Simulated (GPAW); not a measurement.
# 1T-CaI2 monolayer in an electric field

Aim: the dipole that a field along the normal induces in 1T-CaI2 monolayer.

Calculated with GPAW 26.7.0; GPAW, PAW setups; layer in a repeated cell with vacuum, relaxation of atoms and in-plane cell, in the first sound run; inputs show where later runs differ.

Most raw output is cut from this account.

## (1) The structure

The cell holds 3 atoms: 2 I and 1 Ca. Its edges and angles: a = 4.550 Å, b = 4.550 Å, c = 17.224 Å, α = 90.0°, β = 90.0°, γ = 120.0°. Vacuum lies along c.

## (2) Relaxation

Forces are removed first; all later runs use this geometry.

Input file run.py:

```python
import json
import numpy as np
from ase import Atoms
from ase.filters import FrechetCellFilter
from ase.optimize import BFGS
from gpaw import GPAW, PW

slab = Atoms(
    ['I', 'Ca', 'I'],
    positions=[
        [2.27500, 1.31347, 7.00000],
        [0.00000, 0.00000, 8.61180],
        [-0.00000, 2.62694, 10.22359]],
    cell=[[4.55, 0.0, 0.0], [-2.275, 3.94042, 0.0], [0.0, 0.0, 17.2236]],
    pbc=[True, True, True])

slab.calc = GPAW(mode=PW(600), xc='PBE', kpts={'size': (9, 9, 1), 'gamma': True},
                 occupations={'name': 'fermi-dirac', 'width': 0.05}, nbands='160%',
                 convergence={'density': 1e-05}, maxiter=200,
                 symmetry={'tolerance': 1e-3}, txt='slab.txt')
result = {}
# The in-plane cell is free; stress needs a cell that repeats along all three vectors
path = []
opt = BFGS(FrechetCellFilter(slab, mask=[1, 1, 0, 0, 0, 1]), maxstep=0.2)
opt.attach(lambda: path.append((slab.get_potential_energy(), slab.positions.tolist(), slab.get_forces().tolist())))
result['relaxed'] = bool(opt.run(fmax=0.02, steps=45))
result['path'] = path
result['cell'] = slab.cell.tolist()
print('in-plane lattice', slab.cell.cellpar().round(4)[[0, 1, 5]])
energy = slab.get_potential_energy()
fermi = slab.calc.get_fermi_level()
v = slab.calc.get_electrostatic_potential().mean((0, 1)) - fermi
n = slab.calc.get_pseudo_density().mean((0, 1))
L = slab.cell[2, 2]
z = np.arange(len(v)) * L / len(v)
low, high = slab.positions[:, 2].min(), slab.positions[:, 2].max()
below, above = np.interp([low - 4.8, high + 4.8], z, v)
slopes = [np.interp(x, z, np.gradient(v, z)) for x in (low - 4.8, high + 4.8)]
eps = np.array([[slab.calc.get_eigenvalues(k, s) for k in range(len(slab.calc.get_ibz_k_points()))]
                for s in range(slab.calc.get_number_of_spins())]) - fermi
top, bottom = eps[eps < 0].max(), eps[eps > 0].min()
dipole = slab.get_dipole_moment()[2]
print(f'energy {energy:.4f} eV, Fermi level {fermi:.4f} eV, dipole {dipole:.5f} e A')
print(f'potential 4.8 A off the faces, from the Fermi level: lower {below:.4f} eV, upper {above:.4f} eV')
print(f'slope of the potential there: lower {slopes[0]:.5f}, upper {slopes[1]:.5f} eV/A')
print(f'nearest levels on the mesh: {top:.4f} and {bottom:.4f} eV')
print('magnetic moment', round(slab.get_magnetic_moment(), 3))
result.update(energy=energy, fermi=fermi, dipole=dipole, below=below, above=above, slopes=slopes, edges=[top, bottom],
              z=z.tolist(), v=v.tolist(), n=n.tolist(), positions=slab.positions.tolist(),
              forces=slab.get_forces(apply_constraint=False).tolist(), moments=slab.get_magnetic_moments().tolist())
json.dump(result, open('result.json', 'w'))
```

On the command line:

```sh
$ OMP_NUM_THREADS=1 OPENBLAS_NUM_THREADS=1 python run.py
```

The job ended after 3.6 min (1 thread of AMD EPYC 9R14 (Zen 4), shared host; peak memory 0.41 GiB).

Numbers from this step:

```
dipole along the normal                    : 5.45e-5 e·Å
levels nearest the Fermi level on the mesh : -1.814, 2.131 eV from the Fermi level
```

Electrostatic potential energy of an electron (without an applied field's), less the Fermi level, planar mean against z:

```
z (Å)  electrostatic potential energy of an electron (without an applied field's), less the Fermi level, planar mean (eV)
  0.0                                                                                                                4.94
  0.5                                                                                                                4.94
  1.0                                                                                                                4.94
  1.5                                                                                                                4.94
  2.0                                                                                                                4.94
  2.5                                                                                                                4.94
  3.0                                                                                                                4.94
  3.5                                                                                                                4.93
  4.0                                                                                                                4.93
  4.5                                                                                                                4.89
  5.0                                                                                                                4.75
  5.5                                                                                                                4.08
  6.0                                                                                                                1.32
  6.5                                                                                                               -7.04
  7.0                                                                                                               -10.9
  7.5                                                                                                               -3.33
  8.0                                                                                                               -2.45
  8.5                                                                                                               -7.32
  9.0                                                                                                               -4.57
  9.5                                                                                                               -1.86
 10.0                                                                                                               -7.44
 10.5                                                                                                               -10.9
 11.0                                                                                                               -1.61
 11.5                                                                                                                3.30
 12.0                                                                                                                4.56
 12.5                                                                                                                4.85
 13.0                                                                                                                4.92
 13.5                                                                                                                4.93
 14.0                                                                                                                4.94
 14.5                                                                                                                4.94
 15.0                                                                                                                4.94
 15.5                                                                                                                4.94
 16.0                                                                                                                4.94
 16.5                                                                                                                4.94
 17.0                                                                                                                4.94
```

Table of pseudo valence density, planar mean by z:

```csv
z (Å),"pseudo valence density, planar mean (e/Å³)"
0.00,0
0.53,0
0.88,0
1.41,0
1.76,0
2.28,2.8e-6
2.81,1.3e-5
3.16,3.8e-5
3.69,1.9e-4
4.22,9.1e-4
4.57,0.00260
5.10,0.0126
5.45,0.0349
5.98,0.135
6.50,0.200
6.85,0.110
7.38,0.242
7.91,0.201
8.26,0.354
8.79,0.481
9.14,0.252
9.67,0.220
10.19,0.156
10.55,0.140
11.07,0.186
11.60,0.0567
11.95,0.0211
12.48,0.00440
12.83,0.00153
13.36,3.2e-4
13.88,6.5e-5
14.24,2.3e-5
14.76,4.5e-6
15.29,1.1e-6
15.64,0
16.17,0
16.52,0
17.05,0
```

The relaxation lowered the energy of the cell by 0.0835 eV (energies extrapolated to zero smearing; the optimiser's log prints free energies). The largest force left on a free atom is 0.0053 eV/Å.

## (3) The slab's potential

With the geometry fixed, the planar mean of the potential gives the vacuum level on each side.

This step: GPAW, PAW setups; slab in vacuum (GPAW 26.7.0).

The cell differs from the one that the last finished run ended in (c 17.224 → 17.537 Å).

run.py, as its differences from that of step 2:

```diff
@@ -3,4 +3,2 @@
 from ase import Atoms
-from ase.filters import FrechetCellFilter
-from ase.optimize import BFGS
 from gpaw import GPAW, PW
@@ -10,21 +8,14 @@
     positions=[
-        [2.27500, 1.31347, 7.00000],
-        [0.00000, 0.00000, 8.61180],
-        [-0.00000, 2.62694, 10.22359]],
-    cell=[[4.55, 0.0, 0.0], [-2.275, 3.94042, 0.0], [0.0, 0.0, 17.2236]],
-    pbc=[True, True, True])
+        [2.27271, 1.31215, 7.00000],
+        [0.00000, -0.00000, 8.76841],
+        [0.00000, 2.62429, 10.53681]],
+    cell=[[4.54542, 0.0, 0.0], [-2.27271, 3.93645, 0.0], [0.0, 0.0, 17.5368]],
+    pbc=[True, True, False])
 
-slab.calc = GPAW(mode=PW(600), xc='PBE', kpts={'size': (9, 9, 1), 'gamma': True},
+slab.calc = GPAW(mode=PW(400), xc='PBE', kpts={'size': (9, 9, 1), 'gamma': True},
                  occupations={'name': 'fermi-dirac', 'width': 0.05}, nbands='160%',
                  convergence={'density': 1e-05}, maxiter=200,
+                 poissonsolver={'dipolelayer': 'xy'},
                  symmetry={'tolerance': 1e-3}, txt='slab.txt')
 result = {}
-# The in-plane cell is free; stress needs a cell that repeats along all three vectors
-path = []
-opt = BFGS(FrechetCellFilter(slab, mask=[1, 1, 0, 0, 0, 1]), maxstep=0.2)
-opt.attach(lambda: path.append((slab.get_potential_energy(), slab.positions.tolist(), slab.get_forces().tolist())))
-result['relaxed'] = bool(opt.run(fmax=0.02, steps=45))
-result['path'] = path
-result['cell'] = slab.cell.tolist()
-print('in-plane lattice', slab.cell.cellpar().round(4)[[0, 1, 5]])
 energy = slab.get_potential_energy()
```

Elapsed: 15 s, on 1 thread; peak memory 0.21 GiB.

This step gave:

```
dipole along the normal                    : 3.19e-4 e·Å
levels nearest the Fermi level on the mesh : -2.461, 1.483 eV from the Fermi level
upper work function                        : 4.288 eV
lower work function                        : 4.290 eV
upper ionisation energy                    : 6.749 eV
```

The electrostatic potential energy of an electron (without an applied field's), less the Fermi level, planar mean by z:

```csv
z (Å),"electrostatic potential energy of an electron (without an applied field's), less the Fermi level, planar mean (eV)"
0.0,4.29
0.5,4.29
1.0,4.29
1.5,4.29
2.0,4.29
2.5,4.29
3.0,4.29
3.5,4.29
4.0,4.28
4.5,4.26
5.0,4.17
5.5,3.75
6.0,1.95
6.5,-4.42
7.0,-12.3
7.5,-6.07
8.0,-2.46
8.5,-6.57
9.0,-6.98
9.5,-2.56
10.0,-5.52
10.5,-12.4
11.0,-5.18
11.5,1.70
12.0,3.69
12.5,4.15
13.0,4.26
13.5,4.28
14.0,4.29
14.5,4.29
15.0,4.29
15.5,4.29
16.0,4.29
16.5,4.29
17.0,4.29
```

The pseudo valence density, planar mean oscillates, so the rows of the table below give means over windows of 1.08 Å about each position, cut where the curve ends. Its maxima inside the range that stand out by 2 % of the span (Å: e/Å³): 6.5: 0.219, 7.6: 0.239, 8.9: 0.518, 10.0: 0.239, 11.0: 0.218. Its minima: 6.9: 0.115, 8.0: 0.195, 9.5: 0.195, 10.6: 0.115.

Table of pseudo valence density, planar mean by z; means over each step:

z (Å), pseudo valence density, planar mean (e/Å³) and a bar:
```
     2.70      0.000 
     3.78      0.000 
     4.86      0.006 #
     5.94      0.101 #########
     7.02      0.177 ###############
     8.10      0.276 ########################
     9.18      0.344 ##############################
    10.26      0.183 ################
    11.34      0.140 ############
    12.42      0.013 #
    13.50      0.001 
    14.58      0.000
```

The layer is gapped, so the Fermi level lies somewhere inside the gap, set by smearing and numerics, and these work functions are no property of the material; the band edges below the vacuum level are. The potential is flat to 1.2e-4 eV/Å where it is read, so the vacuum is wide enough.

## (4) In a field

A uniform field along the normal polarises the slab; the atoms stay fixed, so this is the electronic response alone.

run.py, as its differences from that of step 3:

```diff
@@ -4,2 +4,3 @@
 from gpaw import GPAW, PW
+from gpaw.external import ConstantElectricField
 
@@ -18,2 +19,3 @@
                  poissonsolver={'dipolelayer': 'xy'},
+                 external=ConstantElectricField(-0.2, [0, 0, 1]),
                  symmetry={'tolerance': 1e-3}, txt='slab.txt')
```

Run time: 41 s. Hardware: 1 thread; peak memory 0.31 GiB.

This step gave:

```yaml
dipole_along_the_normal: -0.1004 e·Å
levels_nearest_the_fermi_level_on_the_mesh: -2.088, 1.848 eV from the Fermi level
potential_below_the_slab_the_applied_field_s_own_ramp_left_out: 4.149 eV from the Fermi level
potential_above_the_slab_the_applied_field_s_own_ramp_left_out: 5.165 eV from the Fermi level
```

The electrostatic potential energy of an electron (without an applied field's), less the Fermi level, planar mean by z:

z (Å), electrostatic potential energy of an electron (without an applied field's), less the Fermi level, planar mean (eV) and a bar from the least value:
```
      0.0        4.7 #############################
      0.5        4.1 ############################
      1.0        4.1 ############################
      1.5        4.1 ############################
      2.0        4.1 ############################
      2.5        4.1 ############################
      3.0        4.1 ############################
      3.5        4.1 ############################
      4.0        4.1 ############################
      4.5        4.1 ############################
      5.0        4.0 ############################
      5.5        3.6 ###########################
      6.0        1.9 ########################
      6.5       -4.4 #############
      7.0      -12.2 
      7.5       -5.9 ###########
      8.0       -2.2 #################
      8.5       -6.2 ##########
      9.0       -6.6 ##########
      9.5       -2.1 #################
     10.0       -5.0 #############
     10.5      -11.8 #
     11.0       -4.5 #############
     11.5        2.5 #########################
     12.0        4.5 #############################
     12.5        5.0 ##############################
     13.0        5.1 ##############################
     13.5        5.2 ##############################
     14.0        5.2 ##############################
     14.5        5.2 ##############################
     15.0        5.2 ##############################
     15.5        5.2 ##############################
     16.0        5.2 ##############################
     16.5        5.2 ##############################
     17.0        5.2 ##############################
```

Force by atom:

| atom | x (eV/Å) | y (eV/Å) | z (eV/Å) | size |
| --- | --- | --- | --- | --- |
| I1 | 0.0000 | 0.0000 | 0.0499 | 0.0499 |
| Ca2 | 0.0000 | 0.0000 | -0.0915 | 0.0915 |
| I3 | 0.0000 | 0.0000 | 0.0414 | 0.0414 |

The dipole is now -0.100 e Å, against 3.2e-4 in the run without a field.

## (5) In a field

run.py, as its differences from that of step 4:

```diff
@@ -19,3 +19,3 @@
                  poissonsolver={'dipolelayer': 'xy'},
-                 external=ConstantElectricField(-0.2, [0, 0, 1]),
+                 external=ConstantElectricField(-0.1, [0, 0, 1]),
                  symmetry={'tolerance': 1e-3}, txt='slab.txt')
```

Run time: 40 s. Hardware: 1 thread; peak memory 0.31 GiB.

This step gave:

```
dipole along the normal                                         : -0.05020 e·Å
levels nearest the Fermi level on the mesh                      : -2.085, 1.857 eV from the Fermi level
potential below the slab, the applied field's own ramp left out : 4.410 eV from the Fermi level
potential above the slab, the applied field's own ramp left out : 4.918 eV from the Fermi level
```

The electrostatic potential energy of an electron (without an applied field's), less the Fermi level, planar mean by z:

| z (Å) | electrostatic potential energy of an electron (without an applied field's), less the Fermi level, planar mean (eV) |
| --- | --- |
| 0 | 4.66 |
| 1 | 4.41 |
| 2 | 4.41 |
| 3 | 4.41 |
| 4 | 4.40 |
| 5 | 4.30 |
| 6 | 2.11 |
| 7 | -12.1 |
| 8 | -2.14 |
| 9 | -6.59 |
| 10 | -5.05 |
| 11 | -4.63 |
| 12 | 4.30 |
| 13 | 4.89 |
| 14 | 4.92 |
| 15 | 4.92 |
| 16 | 4.92 |
| 17 | 4.92 |

The dipole is now -0.0502 e Å, against 3.2e-4 in the run without a field.

(Part 1 of 2 ends here.)

[Logs are printed without paths, hosts, clocks, repeated set-up lines and the standing remarks that a program may print on its own settings, such as how far it seeks lower states.]

[Hosts, paths, dates, database ids (printed as entryN), source tags and the programs' standing remarks are cut or masked in the printed files.]
